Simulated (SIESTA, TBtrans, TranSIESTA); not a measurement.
# Transport through 5 Rh atoms in a K chain (relaxed at zero bias, lead layers held), part 2 of 2

A study of how the conductance of 5 Rh atoms in a K chain (relaxed at zero bias, lead layers held) changes with the level of theory. The current runs along the third cell vector; the first and last atoms are layers of the leads.

SIESTA 5.4.2, TranSIESTA 5.4.2 and TBtrans 5.4.2; PBE, numerical atomic orbitals (DZP), PseudoDojo norm-conserving files converted to PSML; other levels are named step by step (the session's first sound run).

So far, conductance (G₀): step 5 (T(E) at 0 V, case PBE, DZP) 0.748; step 7 (T(E) at 0 V, case energy shift 0.02 Ry) 0.687; step 9 (transmission at zero bias, case two zetas on s and p semicore shells) 0.838. Also open channels of the lead: 1.000 in steps 5, 7 and 9.

### Step 10. The junction at zero bias, case basis TZP

This step: PBE, numerical atomic orbitals (TZP), PseudoDojo norm-conserving files converted to PSML; open system by non-equilibrium Green functions (TranSIESTA 5.4.2).

Changed here: basis TZP. A smaller basis is cheaper as a rule and a larger one more complete; the conductance shows what that is worth. The electrode was run again at this level first.

The input, DEV.fdf:

```
SystemLabel DEV
NumberOfAtoms 13
NumberOfSpecies 2
%block ChemicalSpeciesLabel
  1 19 K
  2 45 Rh
%endblock ChemicalSpeciesLabel
LatticeConstant 1.0 Ang
%block LatticeVectors
  9.000000 0.000000 0.000000
  0.000000 9.000000 0.000000
  0.000000 0.000000 44.037200
%endblock LatticeVectors
AtomicCoordinatesFormat Ang
%block AtomicCoordinatesAndAtomicSpecies
  4.500000 4.500000 2.050000 1
  4.500000 4.500000 6.150000 1
  4.500000 4.500000 10.232006 1
  4.500000 4.500000 14.378270 1
  4.500000 4.500000 17.539031 2
  4.500000 4.500000 19.785824 2
  4.500000 4.500000 22.018595 2
  4.500000 4.500000 24.251396 2
  4.500000 4.500000 26.498188 2
  4.500000 4.500000 29.658932 1
  4.500000 4.500000 33.805193 1
  4.500000 4.500000 37.887200 1
  4.500000 4.500000 41.987200 1
%endblock AtomicCoordinatesAndAtomicSpecies
XC.Functional GGA
XC.Authors PBE
PAO.BasisSize TZP
PAO.EnergyShift 0.01 Ry
PAO.SplitNorm 0.15
Mesh.Cutoff 300 Ry
ElectronicTemperature 300 K
Spin non-polarized
MaxSCFIterations 200
SCF.MustConverge true
SCF.DM.Tolerance 0.002
SCF.H.Tolerance 0.03 eV
TS.SCF.DM.Tolerance 0.0001
TS.SCF.H.Tolerance 2.205e-04 Ry
SCF.Mixer.Method Pulay
SCF.Mixer.Weight 0.1
SCF.Mixer.History 10
WriteMullikenPop 1
%block kgrid.MonkhorstPack
  1 0 0 0.0
  0 1 0 0.0
  0 0 4 0.0
%endblock kgrid.MonkhorstPack
%block TS.Elecs
  Left
  Right
%endblock TS.Elecs
%block TS.Elec.Left
  HS ELEC.TSHS
  DM-init bulk
  chemical-potential Left
  semi-inf-direction -A3
  electrode-position 1
  bulk true
  Eta 0.0001 eV
  Out-of-core true
  tbt.Out-of-core false
%endblock TS.Elec.Left
%block TS.Elec.Right
  HS ELEC.TSHS
  DM-init bulk
  chemical-potential Right
  semi-inf-direction +A3
  electrode-position end -1
  bulk true
  Eta 0.0001 eV
  Out-of-core true
  tbt.Out-of-core false
%endblock TS.Elec.Right
%block TS.ChemPots
  Left
  Right
%endblock TS.ChemPots
%block TS.ChemPot.Left
  mu V/2
  contour.eq
    begin
      C-Left
      T-Left
    end
%endblock TS.ChemPot.Left
%block TS.Contour.C-Left
  part circle
  from -100.0 eV + V/2 to -10 kT + V/2
  points 40
  method g-legendre
%endblock TS.Contour.C-Left
%block TS.Contour.T-Left
  part tail
  from prev to inf
  points 10
  method g-fermi
%endblock TS.Contour.T-Left
%block TS.ChemPot.Right
  mu -V/2
  contour.eq
    begin
      C-Right
      T-Right
    end
%endblock TS.ChemPot.Right
%block TS.Contour.C-Right
  part circle
  from -100.0 eV - V/2 to -10 kT - V/2
  points 40
  method g-legendre
%endblock TS.Contour.C-Right
%block TS.Contour.T-Right
  part tail
  from prev to inf
  points 10
  method g-fermi
%endblock TS.Contour.T-Right
TS.Elecs.Neglect.Principal true
TS.Contours.Eq.Pole 2.5 eV
%block TS.Contours.nEq
  neq
%endblock TS.Contours.nEq
%block TS.Contour.nEq.neq
  part line
  from -|V|/2 - 5 kT to |V|/2 + 5 kT
  delta 0.02 eV
  method mid-rule
%endblock TS.Contour.nEq.neq
SaveElectrostaticPotential true
DM.UseSaveDM true
SolutionMethod transiesta
TS.Voltage 0 eV
TS.SCF.dQ.Converge false
TS.Contours.nEq.Eta 0.005 eV
```

The run is started by

```console
> OMP_NUM_THREADS=1 mpirun -n 4 siesta DEV.fdf > tzp.scf0.out
```

It took 57 s on 4 MPI ranks of Arm Neoverse V1, shared host; peak memory 1.4 GiB.

The open region is not held to a fixed charge; it ends 0.021 electron over neutrality, which is small.

### Step 11. T(E) at 0 V, case basis TZP

This step: PBE, numerical atomic orbitals (TZP), PseudoDojo norm-conserving files converted to PSML; open system by non-equilibrium Green functions (TBtrans 5.4.2).

The input, TBT.fdf:

```
TS.Voltage 0 eV
%block TBT.k
  1 0 0 0.0
  0 1 0 0.0
  0 0 1 0.0
%endblock TBT.k
%block TBT.Contour.line
  from -2.0125 eV to 2.0125 eV
  delta 0.025 eV
  method mid-rule
%endblock TBT.Contour.line
TBT.T.Bulk true
TBT.DOS.Gf true
TBT.T.Eig 3
TBT.Elecs.Eta 0.0001 eV
TBT.DOS.A true
TBT.Current.Orb true
%include DEV.fdf
```

The run is started by

```console
> OMP_NUM_THREADS=1 mpirun -n 4 tbtrans TBT.fdf > tzp.tbt0.out
```

Wall time 0.87 s (4 MPI ranks); peak memory 0.21 GiB.

One spin; set to 0 where a lead has no channel. Table of transmission by energy, zero at the Fermi level:

```
energy (eV)  transmission
     -2.000             0
     -1.900             0
     -1.800             0
     -1.700             0
     -1.600             0
     -1.500             0
     -1.400             0
     -1.300             0
     -1.200             0
     -1.100             0
     -1.000             0
     -0.900             0
     -0.800             0
     -0.700             0
     -0.600        0.0250
     -0.500        0.0987
     -0.400         0.256
     -0.300         0.541
     -0.200         0.858
     -0.100         0.999
      0.000         0.238
      0.025         0.866
      0.100         0.764
      0.200         0.634
      0.300         0.548
      0.400         0.503
      0.500         0.491
      0.600         0.506
      0.700         0.542
      0.800         0.605
      0.900         0.672
      1.000         0.746
      1.100         0.817
      1.200         0.878
      1.300         0.926
      1.400         0.961
      1.500         0.986
      1.600         1.000
      1.700        6.8e-4
      1.800       0.00177
      1.900       0.00367
      2.000       0.00676
```

The conductance is 0.719 G0, 3.9 % under that of the case PBE, DZP. That is a thermal mean; T at the Fermi level itself gives 0.238 G0.

### Step 12. Self-consistent junction, 0 V, case basis SZ

This step: PBE, numerical atomic orbitals (SZ), PseudoDojo norm-conserving files converted to PSML; open system by non-equilibrium Green functions (TranSIESTA 5.4.2).

Changed here: basis SZ. A smaller basis is cheaper as a rule and a larger one more complete; the conductance shows what that is worth. The electrode was run again at this level first.

Changes to DEV.fdf since step 10:

```diff
@@ -31,3 +31,3 @@
 XC.Authors PBE
-PAO.BasisSize TZP
+PAO.BasisSize SZ
 PAO.EnergyShift 0.01 Ry
```

The run is started by

```console
> OMP_NUM_THREADS=1 mpirun -n 4 siesta DEV.fdf > sz.scf0.out
```

It took 71 s on 4 MPI ranks; peak memory 1.2 GiB.

The open region is not held to a fixed charge; it ends 0.057 electron over neutrality, which can shift levels.

### Step 13. T(E) at 0 V, case basis SZ

This step: PBE, numerical atomic orbitals (SZ), PseudoDojo norm-conserving files converted to PSML; open system by non-equilibrium Green functions (TBtrans 5.4.2).

TBT.fdf is that of step 11.

The run is started by

```console
> OMP_NUM_THREADS=1 mpirun -n 4 tbtrans TBT.fdf > sz.tbt0.out
```

Wall time 0.64 s (4 MPI ranks); peak memory 0.21 GiB.

One spin; set to 0 where a lead has no channel. Transmission against energy, zero at the Fermi level:

```csv
energy (eV),transmission
-2.000,0
-1.900,0
-1.800,0
-1.700,0
-1.600,0
-1.500,0
-1.400,0
-1.300,0
-1.200,0
-1.100,0
-1.000,0
-0.900,0
-0.800,0
-0.700,0.0156
-0.600,0.194
-0.500,0.410
-0.400,0.647
-0.300,0.817
-0.200,0.921
-0.125,0.995
-0.100,0.985
0.000,0.485
0.100,0.722
0.200,0.788
0.300,0.836
0.400,0.879
0.500,0.917
0.600,0.940
0.700,0.0426
0.800,0.999
0.900,0.997
1.000,0.993
1.100,0.990
1.200,0.990
1.300,0.993
1.400,0.998
1.450,1.000
1.500,0.999
1.600,0.983
1.700,0.927
1.800,0.793
1.900,0.522
2.000,0.0394
```

The conductance is 0.443 G0, 0.59 times that of the case PBE, DZP.

### Step 14. The ladder of levels

This step: transmission of one junction over levels of basis, functional and code, with cost (SIESTA post-processed).

The levels are set side by side. They share one geometry, unless a row names other leads, so they differ by the settings that each row names.

Times from shared hosts. Ladder, by row:

```
                               level  program  T at E_F, sum over listed spins  conductance (G0)  r.m.s. of T(E) from the first row  core-minutes, all zero-bias steps
                            PBE, DZP  TBtrans                            0.328            0.7477                                  0                               4.14
                energy shift 0.02 Ry  TBtrans                           0.7065             0.687                             0.1604                               5.93
two zetas on s and p semicore shells  TBtrans                           0.7501            0.8383                            0.03956                               4.66
                           basis TZP  TBtrans                           0.2379            0.7188                            0.01045                               4.16
                            basis SZ  TBtrans                           0.4854             0.443                             0.3156                               4.94
```

1e-10 stands for smaller values and for energies where a level's lead has no channel. Table of transmission by energy, zero at the Fermi level:

```
energy (eV)  PBE, DZP  energy shift 0.02 Ry  two zetas on s and p semicore shells  basis TZP  basis SZ
     -2.000   1.0e-10               1.0e-10                               1.0e-10    1.0e-10   1.0e-10
     -1.800   1.0e-10               1.0e-10                               1.0e-10    1.0e-10   1.0e-10
     -1.600   1.0e-10               1.0e-10                               1.0e-10    1.0e-10   1.0e-10
     -1.400   1.0e-10               1.0e-10                               1.0e-10    1.0e-10   1.0e-10
     -1.200   1.0e-10               1.0e-10                               1.0e-10    1.0e-10   1.0e-10
     -1.000   1.0e-10               1.0e-10                               1.0e-10    1.0e-10   1.0e-10
     -0.800   1.0e-10               1.0e-10                               1.0e-10    1.0e-10   1.0e-10
     -0.600    0.0252                0.0532                                0.0220     0.0250     0.194
     -0.400     0.255                 0.893                                 0.270      0.256     0.647
     -0.325     0.459                 0.998                                 0.501      0.459     0.782
     -0.200     0.859                 0.873                                 0.911      0.858     0.921
     -0.125     0.987                 0.793                                 0.999      0.986     0.995
     -0.100     0.999                 0.769                                 0.997      0.999     0.985
      0.000     0.328                 0.706                                 0.750      0.238     0.485
      0.025     0.853                 0.651                                 0.797      0.866     0.593
      0.200     0.629                 0.561                                 0.593      0.634     0.788
      0.400     0.503                 0.545                                 0.487      0.503     0.879
      0.600     0.512                 0.626                                 0.512      0.506     0.940
      0.800     0.620                 0.777                                 0.633      0.605     0.999
      1.000     0.760                 0.922                                 0.790      0.746     0.993
      1.200     0.889                 0.993                                 0.921      0.878     0.990
      1.300     0.935                 1.000                                 0.962      0.926     0.993
      1.400     0.967                 0.989                                 0.988      0.961     0.998
      1.500     0.989                 0.941                                 1.000      0.986     0.999
      1.575     1.000                 0.780                                 0.983      0.998     0.989
      1.600     0.997                 0.566                                 0.917      1.000     0.983
      1.800   0.00192               0.00392                               0.00199    0.00177     0.793
      2.000   0.00732                0.0167                               0.00762    0.00676    0.0394
```

### Step 15. Outcome

```json
{
  "conductance, PBE, DZP": "0.748 G₀",
  "conductance, energy shift 0.02 Ry": "0.687 G₀",
  "conductance, two zetas on s and p semicore shells": "0.838 G₀",
  "conductance, basis TZP": "0.719 G₀",
  "conductance, basis SZ": "0.443 G₀",
  "largest force component left on a free atom in the relaxation shown, at its settings": "0.0173 eV/Å"
}
```

**Reading.** The conductance is 0.748 G0 by PBE, DZP and spans 0.443 (basis SZ) to 0.838 G0 (two zetas on s and p semicore shells) over the 5 levels of the ladder counted here; side tests aren't counted. So the choice matters moderately. In the case PBE, DZP the junction passes 75 % of what the lead's channels allow. Among rungs that give a conductance the cost spans 4.1 to 5.9 core-minutes on shared hosts, where costs within about 30 % count as alike and the number of cycles enters too; among the ladder's rungs the cheapest within 10 % of the conductance by PBE, DZP is PBE, DZP or basis TZP, a match at the Fermi level that need not hold over the whole curve. No spin polarisation was allowed, although thin structures of Rh can carry moments. In the first case T(E) lies between 0.33 and 1.00 within 0.08 eV of the Fermi level, so small shifts of the levels move the conductance much. The leads are evenly spaced chains of single atoms, an idealisation: real ones can dimerise or buckle, and some carry moments. Of the session's 20 records, 7 are not shown: repeated electrode runs and relaxations, cycles of the same form as earlier ones, some side tests of settings, or summaries that rest on unsound runs.

[Logs are printed without paths, hosts, clocks, repeated set-up lines and the standing remarks that a program may print on its own settings, such as how far it seeks lower states.]

[Hosts, paths, dates, database ids (printed as entryN), source tags and the programs' standing remarks are cut or masked in the printed files.]
